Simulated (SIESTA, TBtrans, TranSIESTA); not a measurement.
# Green-function transport: 4 layers of graphene between Cu(111) leads, 3.2 Å off each face, part 4 of 5

How does 4 layers of graphene between Cu(111) leads, 3.2 Å off each face carry current as the voltage rises? The current runs along the third cell vector; the first and last atoms are layers of the leads.

SIESTA 5.4.2, TranSIESTA 5.4.2 and TBtrans 5.4.2; PBE, numerical atomic orbitals (SZP), PseudoDojo norm-conserving files converted to PSML; Green functions with half-infinite leads (the session's first sound run).

So far, transmission at the Fermi level: step 4 (transmission at zero bias) 8.8e-7; step 6 (bias 0.2 V) 9.3e-7. Also open channels of the lead: step 4 0.802.

In doubt: a PseudoDojo file used here is known to give poor structures and forces, which bears on pressures, cells, forces and phonons.

### 8. Transmission and current under bias, bias 0.4 V

This step: PBE, numerical atomic orbitals (SZP), PseudoDojo norm-conserving files converted to PSML; open system by non-equilibrium Green functions (TBtrans 5.4.2).

TBT.fdf reads:

```
TS.Voltage 0.4 eV
%block TBT.k
  20 0 0 0.0
  0 20 0 0.0
  0 0 1 0.0
%endblock TBT.k
%block TBT.Contour.line
  from -1.02 eV to 1.02 eV
  delta 0.04 eV
  method mid-rule
%endblock TBT.Contour.line
TBT.T.Bulk true
TBT.DOS.Gf true
TBT.T.Eig 0
TBT.Elecs.Eta 0.0001 eV
%include DEV.fdf
```

On the command line:

```bash
$ OMP_NUM_THREADS=1 mpirun -n 4 tbtrans TBT.fdf > main.tbt0.4.out
```

The program printed:

```text
[set-up: chosen lines alone; mixer, timer, moment and ruler lines and repeats of a warning are left out throughout]
                           *  WELCOME TO TBtrans  *
reinit: Reading from file TBT.fdf
reinit: System Label: DEV
tbt: Number of transport k-points = 202
tbt: Electronic temperature (reference)             =  300.0000 K
tbt: Voltage                                        =    0.4000 Volts
tbt:           >> Electrodes <<
tbt: >> Left
tbt:   Chemical shift                               =    0.200000 eV
[...]
tbt:   Electronic temperature                       =  300.000000 K
tbt:   Electrode self-energy imaginary Eta          =  0.1000E-03 eV
ts:              >> TBtrans contour <<
 Left principal cell is perfect!
 Right principal cell is perfect!
Region (16): [A]-device
  [ 4 -- 19 ]
  [ 1 -- 3 ]
  [ 4 -- 6 ]
  [ 20 -- 22 ]
  [ 17 -- 19 ]
Region (7): [TRI] device region
tbt: [memory] sum of electrode and sparse: 3.994 MB
tbt: Estimated file size of DEV.TBT.nc: 10.111 MB
[...]
Currents (ensure entire Fermi function window):
Left -> Right, V [V] / I [A]: 0.400000     V / 0.217206E-10 A
Left -> Right, V [V] / P [W]: 0.400000     V / -.266417E-11 W
```

It took 22 s on 4 MPI ranks of Intel Xeon Platinum 8252C at 3.80GHz (Skylake/Cascade Lake), shared host; peak memory 0.2 GiB.

One spin; bias 0.4 V. Transmission against energy, zero at the mean Fermi level:

energy (eV), log10 transmission and a bar from the least value:
```
   -1.000       -6.2 #
   -0.920       -6.2 
   -0.800       -6.2 
   -0.720       -6.2 
   -0.600       -6.3 
   -0.520       -6.3 
   -0.440       -6.3 
   -0.320       -6.2 
   -0.240       -6.2 
   -0.160       -6.2 #
   -0.040       -6.0 #
    0.000       -6.0 ##
    0.040       -5.9 ##
    0.160       -5.6 ####
    0.240       -5.3 #######
    0.320       -4.7 ##########
    0.440       -4.0 ################
    0.520       -4.0 ################
    0.600       -3.9 ################
    0.720       -3.7 ##################
    0.800       -3.5 ###################
    0.920       -2.5 ##########################
    1.000       -1.9 ##############################
```

The current is 43.4 pA for both spins, so I/V is 1.4e-6 G0. TBtrans prints one spin, half of that.

### 9. The open system under bias, bias 0.6 V

This step: PBE, numerical atomic orbitals (SZP), PseudoDojo norm-conserving files converted to PSML; open system by non-equilibrium Green functions (TranSIESTA 5.4.2).

The bias moves on to 0.6 V from the last converged density.

DEV.fdf reads:

```
SystemLabel DEV
NumberOfAtoms 22
NumberOfSpecies 2
%block ChemicalSpeciesLabel
  1 29 Cu
  2 6 C
%endblock ChemicalSpeciesLabel
LatticeConstant 1.0 Ang
%block LatticeVectors
  2.573869 0.000000 0.000000
  1.286934 2.229036 0.000000
  0.000000 0.000000 43.710215
%endblock LatticeVectors
AtomicCoordinatesFormat Ang
%block AtomicCoordinatesAndAtomicSpecies
  0.000000 0.000000 1.050777 1
  1.286934 0.743012 3.152332 1
  2.573869 1.486024 5.253887 1
  0.000000 0.000000 7.355442 1
  1.286934 0.743012 9.456997 1
  2.573869 1.486024 11.558552 1
  2.573869 1.486024 14.758552 2
  0.000000 0.000000 14.758552 2
  1.286934 0.743012 18.088552 2
  2.573869 1.486024 18.088552 2
  2.573869 1.486024 21.418552 2
  0.000000 0.000000 21.418552 2
  1.286934 0.743012 24.748552 2
  2.573869 1.486024 24.748552 2
  1.286934 0.743012 27.948552 1
  2.573869 1.486024 30.050107 1
  0.000000 0.000000 32.151662 1
  1.286934 0.743012 34.253217 1
  2.573869 1.486024 36.354772 1
  0.000000 0.000000 38.456327 1
  1.286934 0.743012 40.557882 1
  2.573869 1.486024 42.659437 1
%endblock AtomicCoordinatesAndAtomicSpecies
XC.Functional GGA
XC.Authors PBE
PAO.BasisSize SZP
PAO.EnergyShift 0.01 Ry
PAO.SplitNorm 0.15
Mesh.Cutoff 300 Ry
ElectronicTemperature 300 K
Spin non-polarized
MaxSCFIterations 120
SCF.MustConverge true
SCF.DM.Tolerance 0.002
SCF.H.Tolerance 0.03 eV
TS.SCF.DM.Tolerance 0.0001
TS.SCF.H.Tolerance 3.675e-04 Ry
SCF.Mixer.Method Pulay
SCF.Mixer.Weight 0.05
SCF.Mixer.History 4
WriteMullikenPop 1
%block kgrid.MonkhorstPack
  10 0 0 0.0
  0 10 0 0.0
  0 0 2 0.0
%endblock kgrid.MonkhorstPack
%block TS.Elecs
  Left
  Right
%endblock TS.Elecs
%block TS.Elec.Left
  HS ELEC.TSHS
  DM-init bulk
  chemical-potential Left
  semi-inf-direction -A3
  electrode-position 1
  bulk true
  Eta 0.0001 eV
  Out-of-core true
  tbt.Out-of-core false
%endblock TS.Elec.Left
%block TS.Elec.Right
  HS ELEC.TSHS
  DM-init bulk
  chemical-potential Right
  semi-inf-direction +A3
  electrode-position end -1
  bulk true
  Eta 0.0001 eV
  Out-of-core true
  tbt.Out-of-core false
%endblock TS.Elec.Right
%block TS.ChemPots
  Left
  Right
%endblock TS.ChemPots
%block TS.ChemPot.Left
  mu V/2
  contour.eq
    begin
      C-Left
      T-Left
    end
%endblock TS.ChemPot.Left
%block TS.Contour.C-Left
  part circle
  from -130.0 eV + V/2 to -10 kT + V/2
  points 40
  method g-legendre
%endblock TS.Contour.C-Left
%block TS.Contour.T-Left
  part tail
  from prev to inf
  points 10
  method g-fermi
%endblock TS.Contour.T-Left
%block TS.ChemPot.Right
  mu -V/2
  contour.eq
    begin
      C-Right
      T-Right
    end
%endblock TS.ChemPot.Right
%block TS.Contour.C-Right
  part circle
  from -130.0 eV - V/2 to -10 kT - V/2
  points 40
  method g-legendre
%endblock TS.Contour.C-Right
%block TS.Contour.T-Right
  part tail
  from prev to inf
  points 10
  method g-fermi
%endblock TS.Contour.T-Right
TS.Elecs.Neglect.Principal true
TS.Contours.Eq.Pole 2.5 eV
%block TS.Contours.nEq
  neq
%endblock TS.Contours.nEq
%block TS.Contour.nEq.neq
  part line
  from -|V|/2 - 5 kT to |V|/2 + 5 kT
  delta 0.02 eV
  method mid-rule
%endblock TS.Contour.nEq.neq
Diag.ParallelOverK true
SaveElectrostaticPotential true
DM.UseSaveDM true
SolutionMethod transiesta
TS.Voltage 0.6 eV
TS.SCF.dQ.Converge false
TS.Contours.nEq.Eta 0.005 eV
```

On the command line:

```bash
$ OMP_NUM_THREADS=1 mpirun -n 4 siesta DEV.fdf > main.scf0.6.out
```

The program printed:

```text
[...]
initatomlists: Number of atoms, orbitals, and projectors:     22   254   316
siesta: k-grid: Number of k-points = 116
ts: Voltage                                         =    0.6000 Volts
Attempting to read DM, EDM from TSDE file... Succeeded...
InitMesh: MESH = 24 x 24 x 480 = 276480
[...]
iscf     Eharris(eV)        E_KS(eV)     FreeEng(eV)     dDmax    Ef(eV) dHmax(eV)
[...]
ts-scf:   62   -82227.850311   -82227.851935   -82227.851935  0.000011 -2.811896  0.006105
ts-q:   183.617    56.621     0.378    56.621     0.377 -0.625E-02
[...]
ts-scf:   64   -82227.851009   -82227.851141   -82227.851141  0.000015 -2.811896  0.011064
ts-q:   183.617    56.621     0.378    56.621     0.377 -0.610E-02
ts-scf:   65   -82227.853453   -82227.852242   -82227.852242  0.000024 -2.811896  0.003334
[...]
SCF Convergence by DM+H criterion
max |DM_out - DM_in|         :     0.0000243538
max |H_out - H_in|      (eV) :     0.0033341015
     Q(TS) - Q(dev)          :    -0.0061040211
SCF cycle converged after 65 iterations
Total charge                  [Q]  :    297.99390
Excess charge                [dQ]  : -6.10402E-03
siesta:         Total =  -73512.481552
siesta:         Fermi =      -2.811896
Job completed
```

Run time: 7.6 min. Hardware: 4 MPI ranks; peak memory 0.81 GiB.

Electrostatic, planar mean. Table of potential energy less that at 0 V, bias 0.6 V by z:

z (Å), potential energy less that at 0 V, bias 0.6 V (eV) and a bar from the least value:
```
        0      0.300 ##############################
        2      0.299 ##############################
        4      0.299 ##############################
        6      0.299 ##############################
        8      0.300 ##############################
       10      0.300 ##############################
       12      0.302 ##############################
       14      0.298 ##############################
       16      0.300 ##############################
       18      0.303 ##############################
       20      0.031 #################
       22     -0.136 #########
       24     -0.303 
       26     -0.311 
       28     -0.299 #
       30     -0.299 #
       32     -0.299 #
       34     -0.299 #
       36     -0.299 #
       38     -0.299 #
       40     -0.300 #
       42     -0.301 #
```

The open region is not held to a fixed charge; it ends 0.0061 electron under neutrality, which is small. Between means over 1.5 Å inside either lead (below z = 11.6 and above 32.2 Å) the potential energy changes by 100 % of the bias.

### 10. Transmission and current under bias, bias 0.6 V

This step: PBE, numerical atomic orbitals (SZP), PseudoDojo norm-conserving files converted to PSML; open system by non-equilibrium Green functions (TBtrans 5.4.2).

Changes to TBT.fdf since step 8:

```diff
@@ -1,2 +1,2 @@
-TS.Voltage 0.4 eV
+TS.Voltage 0.6 eV
 %block TBT.k
```

On the command line:

```bash
$ OMP_NUM_THREADS=1 mpirun -n 4 tbtrans TBT.fdf > main.tbt0.6.out
```

The program printed:

```text
[set-up: chosen lines alone; mixer, timer, moment and ruler lines and repeats of a warning are left out throughout]
                           *  WELCOME TO TBtrans  *
reinit: Reading from file TBT.fdf
reinit: System Label: DEV
tbt: Number of transport k-points = 202
tbt: Electronic temperature (reference)             =  300.0000 K
tbt: Voltage                                        =    0.6000 Volts
tbt:           >> Electrodes <<
tbt: >> Left
tbt:   Chemical shift                               =    0.300000 eV
[...]
tbt:   Electronic temperature                       =  300.000000 K
tbt:   Electrode self-energy imaginary Eta          =  0.1000E-03 eV
ts:              >> TBtrans contour <<
 Left principal cell is perfect!
 Right principal cell is perfect!
Region (16): [A]-device
  [ 4 -- 19 ]
  [ 1 -- 3 ]
  [ 4 -- 6 ]
  [ 20 -- 22 ]
  [ 17 -- 19 ]
Region (7): [TRI] device region
tbt: [memory] sum of electrode and sparse: 3.994 MB
tbt: Estimated file size of DEV.TBT.nc: 10.111 MB
[...]
Currents (ensure entire Fermi function window):
Left -> Right, V [V] / I [A]: 0.600000     V / 0.704161E-10 A
Left -> Right, V [V] / P [W]: 0.600000     V / -.763305E-11 W
```

The job ended after 22 s (4 MPI ranks; peak memory 0.2 GiB).

One spin; bias 0.6 V. Table of transmission by energy, zero at the mean Fermi level:

```csv
energy (eV),transmission
-1.000,6.8e-7
-0.920,6.5e-7
-0.800,6.0e-7
-0.720,5.7e-7
-0.600,5.6e-7
-0.520,5.5e-7
-0.440,5.5e-7
-0.320,5.7e-7
-0.240,6.1e-7
-0.160,7.0e-7
-0.040,1.0e-6
0.000,1.2e-6
0.040,1.5e-6
0.160,3.4e-6
0.240,7.1e-6
0.320,2.2e-5
0.440,4.9e-5
0.520,5.7e-5
0.600,5.6e-5
0.720,7.1e-5
0.800,1.1e-4
0.920,3.0e-4
1.000,0.0114
```

The current is 0.141 nA for both spins, so I/V is 3.0e-6 G0. TBtrans prints one spin, half of that.

### 11. The open system under bias, bias 0.8 V

This step: PBE, numerical atomic orbitals (SZP), PseudoDojo norm-conserving files converted to PSML; open system by non-equilibrium Green functions (TranSIESTA 5.4.2).

The bias moves on to 0.8 V from the last converged density.

Changes to DEV.fdf since step 9:

```diff
@@ -146,3 +146,3 @@
 SolutionMethod transiesta
-TS.Voltage 0.6 eV
+TS.Voltage 0.8 eV
 TS.SCF.dQ.Converge false
```

On the command line:

```bash
$ OMP_NUM_THREADS=1 mpirun -n 4 siesta DEV.fdf > main.scf0.8.out
```

The program printed:

```text
[...]
initatomlists: Number of atoms, orbitals, and projectors:     22   254   316
siesta: k-grid: Number of k-points = 116
ts: Voltage                                         =    0.8000 Volts
Attempting to read DM, EDM from TSDE file... Succeeded...
InitMesh: MESH = 24 x 24 x 480 = 276480
[...]
iscf     Eharris(eV)        E_KS(eV)     FreeEng(eV)     dDmax    Ef(eV) dHmax(eV)
[...]
ts-scf:   54   -82227.860395   -82227.859598   -82227.859598  0.000070 -2.811896  0.015842
ts-q:   183.617    56.621     0.378    56.621     0.377 -0.651E-02
[...]
ts-scf:   56   -82227.855885   -82227.854117   -82227.854117  0.000131 -2.811896  0.022626
ts-q:   183.617    56.621     0.378    56.621     0.377 -0.619E-02
ts-scf:   57   -82227.858568   -82227.856284   -82227.856284  0.000038 -2.811896  0.004533
[...]
SCF Convergence by DM+H criterion
max |DM_out - DM_in|         :     0.0000384688
max |H_out - H_in|      (eV) :     0.0045331765
     Q(TS) - Q(dev)          :    -0.0061871350
SCF cycle converged after 57 iterations
Total charge                  [Q]  :    297.99381
Excess charge                [dQ]  : -6.18713E-03
siesta:         Total =  -73512.485594
siesta:         Fermi =      -2.811896
Job completed
```

Run time: 7.2 min. Hardware: 4 MPI ranks; peak memory 0.81 GiB.

Electrostatic, planar mean. Potential energy less that at 0 V, bias 0.8 V against z:

| z (Å) | potential energy less that at 0 V, bias 0.8 V (eV) |
| --- | --- |
| 0 | 0.400 |
| 2 | 0.400 |
| 4 | 0.400 |
| 6 | 0.399 |
| 8 | 0.399 |
| 10 | 0.398 |
| 12 | 0.399 |
| 14 | 0.399 |
| 16 | 0.371 |
| 18 | 0.302 |
| 20 | -0.00596 |
| 22 | -0.200 |
| 24 | -0.405 |
| 26 | -0.417 |
| 28 | -0.403 |
| 30 | -0.403 |
| 32 | -0.404 |
| 34 | -0.404 |
| 36 | -0.404 |
| 38 | -0.403 |
| 40 | -0.402 |
| 42 | -0.402 |

The open region is not held to a fixed charge; it ends 0.0062 electron under neutrality, which is small. Between means over 1.5 Å inside either lead (below z = 11.6 and above 32.2 Å) the potential energy changes by 100 % of the bias.

### 12. Transmission and current under bias, bias 0.8 V

This step: PBE, numerical atomic orbitals (SZP), PseudoDojo norm-conserving files converted to PSML; open system by non-equilibrium Green functions (TBtrans 5.4.2).

Changes to TBT.fdf since step 10:

```diff
@@ -1,2 +1,2 @@
-TS.Voltage 0.6 eV
+TS.Voltage 0.8 eV
 %block TBT.k
```

On the command line:

```bash
$ OMP_NUM_THREADS=1 mpirun -n 4 tbtrans TBT.fdf > main.tbt0.8.out
```

The program printed:

```text
[set-up: chosen lines alone; mixer, timer, moment and ruler lines and repeats of a warning are left out throughout]
                           *  WELCOME TO TBtrans  *
reinit: Reading from file TBT.fdf
reinit: System Label: DEV
tbt: Number of transport k-points = 202
tbt: Electronic temperature (reference)             =  300.0000 K
tbt: Voltage                                        =    0.8000 Volts
tbt:           >> Electrodes <<
tbt: >> Left
tbt:   Chemical shift                               =    0.400000 eV
[...]
tbt:   Electronic temperature                       =  300.000000 K
tbt:   Electrode self-energy imaginary Eta          =  0.1000E-03 eV
ts:              >> TBtrans contour <<
 Left principal cell is perfect!
 Right principal cell is perfect!
Region (16): [A]-device
  [ 4 -- 19 ]
  [ 1 -- 3 ]
  [ 4 -- 6 ]
  [ 20 -- 22 ]
  [ 17 -- 19 ]
Region (7): [TRI] device region
tbt: [memory] sum of electrode and sparse: 3.994 MB
tbt: Estimated file size of DEV.TBT.nc: 10.111 MB
[...]
Currents (ensure entire Fermi function window):
Left -> Right, V [V] / I [A]: 0.800000     V / 0.184049E-09 A
Left -> Right, V [V] / P [W]: 0.800000     V / -.244943E-10 W
```

Run time: 22 s. Hardware: 4 MPI ranks; peak memory 0.21 GiB.

One spin; bias 0.8 V. The transmission by energy, zero at the mean Fermi level:

| energy (eV) | transmission |
| --- | --- |
| -1.000 | 6.5e-7 |
| -0.960 | 6.6e-7 |
| -0.880 | 6.3e-7 |
| -0.840 | 6.0e-7 |
| -0.800 | 5.9e-7 |
| -0.720 | 5.7e-7 |
| -0.680 | 5.7e-7 |
| -0.640 | 5.6e-7 |
| -0.560 | 5.5e-7 |
| -0.520 | 5.4e-7 |
| -0.440 | 5.3e-7 |
| -0.400 | 5.2e-7 |
| -0.360 | 5.2e-7 |
| -0.280 | 5.3e-7 |
| -0.240 | 5.8e-7 |
| -0.200 | 6.1e-7 |
| -0.120 | 7.9e-7 |
| -0.080 | 9.3e-7 |
| -0.040 | 1.1e-6 |
| 0.000 | 1.4e-6 |
| 0.040 | 1.9e-6 |
| 0.080 | 2.6e-6 |
| 0.120 | 3.6e-6 |
| 0.200 | 8.1e-6 |
| 0.240 | 1.2e-5 |
| 0.280 | 1.6e-5 |
| 0.360 | 2.5e-5 |
| 0.400 | 2.7e-5 |
| 0.440 | 2.9e-5 |
| 0.520 | 2.8e-5 |
| 0.560 | 2.9e-5 |
| 0.640 | 3.6e-5 |
| 0.680 | 3.7e-5 |
| 0.720 | 3.7e-5 |
| 0.800 | 4.4e-5 |
| 0.840 | 5.5e-5 |
| 0.880 | 1.0e-4 |
| 0.960 | 0.00225 |
| 1.000 | 1.5e-4 |

The current is 0.368 nA for both spins, so I/V is 5.9e-6 G0. TBtrans prints one spin, half of that.

### 13. The open system under bias, bias 1 V

This step: PBE, numerical atomic orbitals (SZP), PseudoDojo norm-conserving files converted to PSML; open system by non-equilibrium Green functions (TranSIESTA 5.4.2).

The bias moves on to 1 V from the last converged density.

Changes to DEV.fdf since step 11:

```diff
@@ -146,3 +146,3 @@
 SolutionMethod transiesta
-TS.Voltage 0.8 eV
+TS.Voltage 1.0 eV
 TS.SCF.dQ.Converge false
```

On the command line:

```bash
$ OMP_NUM_THREADS=1 mpirun -n 4 siesta DEV.fdf > main.scf1.out
```

The program printed:

```text
[...]
initatomlists: Number of atoms, orbitals, and projectors:     22   254   316
siesta: k-grid: Number of k-points = 116
ts: Voltage                                         =    1.0000 Volts
Attempting to read DM, EDM from TSDE file... Succeeded...
InitMesh: MESH = 24 x 24 x 480 = 276480
[...]
iscf     Eharris(eV)        E_KS(eV)     FreeEng(eV)     dDmax    Ef(eV) dHmax(eV)
[...]
ts-scf:   91   -82227.848363   -82227.850144   -82227.850144  0.000040 -2.811896  0.005762
ts-q:   183.618    56.621     0.379    56.621     0.377 -0.585E-02
[...]
ts-scf:   93   -82227.852362   -82227.852917   -82227.852917  0.000050 -2.811896  0.006882
ts-q:   183.617    56.621     0.378    56.621     0.377 -0.612E-02
ts-scf:   94   -82227.850491   -82227.851754   -82227.851754  0.000016 -2.811896  0.004181
[...]
SCF Convergence by DM+H criterion
max |DM_out - DM_in|         :     0.0000157898
max |H_out - H_in|      (eV) :     0.0041814856
     Q(TS) - Q(dev)          :    -0.0061154862
SCF cycle converged after 94 iterations
Total charge                  [Q]  :    297.99388
Excess charge                [dQ]  : -6.11549E-03
siesta:         Total =  -73512.481064
siesta:         Fermi =      -2.811896
Job completed
```

Elapsed: 12 min, on 4 MPI ranks; peak memory 0.81 GiB.

Electrostatic, planar mean. The potential energy less that at 0 V, bias 1 V by z:

z (Å), potential energy less that at 0 V, bias 1 V (eV) and a bar from the least value:
```
        0      0.500 ##############################
        2      0.499 ##############################
        4      0.498 #############################
        6      0.499 ##############################
        8      0.498 #############################
       10      0.498 #############################
       12      0.499 ##############################
       14      0.516 ##############################
       16      0.466 #############################
       18      0.334 #########################
       20     -0.021 ##############
       22     -0.249 ########
       24     -0.500 
       26     -0.515 
       28     -0.498 
       30     -0.498 
       32     -0.499 
       34     -0.499 
       36     -0.499 
       38     -0.499 
       40     -0.500 
       42     -0.501
```

The open region is not held to a fixed charge; it ends 0.0061 electron under neutrality, which is small. Between means over 1.5 Å inside either lead (below z = 11.6 and above 32.2 Å) the potential energy changes by 99.7 % of the bias.

### 14. The series together

The runs compared:

```csv
bias (V),excess charge of the open region (e)
0.2,-0.00613
0.4,-0.00603
0.6,-0.0061
0.8,-0.00619
1,-0.00612
```

The runs together. Table of potential energy less that at 0 V by z:

| z (Å) | 0.2 (eV) | 0.4 (eV) | 0.6 (eV) | 0.8 (eV) | 1 (eV) |
| --- | --- | --- | --- | --- | --- |
| 0 | 0.1000 | 0.200 | 0.300 | 0.400 | 0.5 |
| 2 | 0.101 | 0.201 | 0.299 | 0.400 | 0.499 |
| 4 | 0.102 | 0.202 | 0.299 | 0.400 | 0.498 |
| 6 | 0.102 | 0.202 | 0.299 | 0.399 | 0.499 |
| 8 | 0.102 | 0.202 | 0.300 | 0.399 | 0.498 |
| 10 | 0.101 | 0.201 | 0.300 | 0.398 | 0.498 |
| 12 | 0.0999 | 0.200 | 0.302 | 0.399 | 0.499 |
| 14 | 0.106 | 0.208 | 0.298 | 0.399 | 0.516 |
| 16 | 0.0927 | 0.196 | 0.300 | 0.371 | 0.466 |
| 18 | 0.0601 | 0.163 | 0.303 | 0.302 | 0.334 |
| 20 | -0.0248 | -0.0115 | 0.0312 | -0.00596 | -0.0207 |
| 22 | -0.0756 | -0.119 | -0.136 | -0.200 | -0.249 |
| 24 | -0.101 | -0.204 | -0.303 | -0.405 | -0.500 |
| 26 | -0.102 | -0.208 | -0.311 | -0.417 | -0.515 |
| 28 | -0.100 | -0.200 | -0.299 | -0.403 | -0.498 |
| 30 | -0.101 | -0.200 | -0.299 | -0.403 | -0.498 |
| 32 | -0.101 | -0.201 | -0.299 | -0.404 | -0.499 |
| 34 | -0.102 | -0.201 | -0.299 | -0.404 | -0.499 |
| 36 | -0.103 | -0.201 | -0.299 | -0.404 | -0.499 |
| 38 | -0.103 | -0.201 | -0.299 | -0.403 | -0.499 |
| 40 | -0.102 | -0.201 | -0.300 | -0.402 | -0.500 |
| 42 | -0.101 | -0.201 | -0.301 | -0.402 | -0.501 |

(Continued in part 5 of 5.)

[Logs are printed without paths, hosts, clocks, repeated set-up lines and the standing remarks that a program may print on its own settings, such as how far it seeks lower states.]

[Hosts, paths, dates, database ids (printed as entryN), source tags and the programs' standing remarks are cut or masked in the printed files.]

[The hand estimate by Mott's formula is printed only where it lies within 25 % of the full integral.]
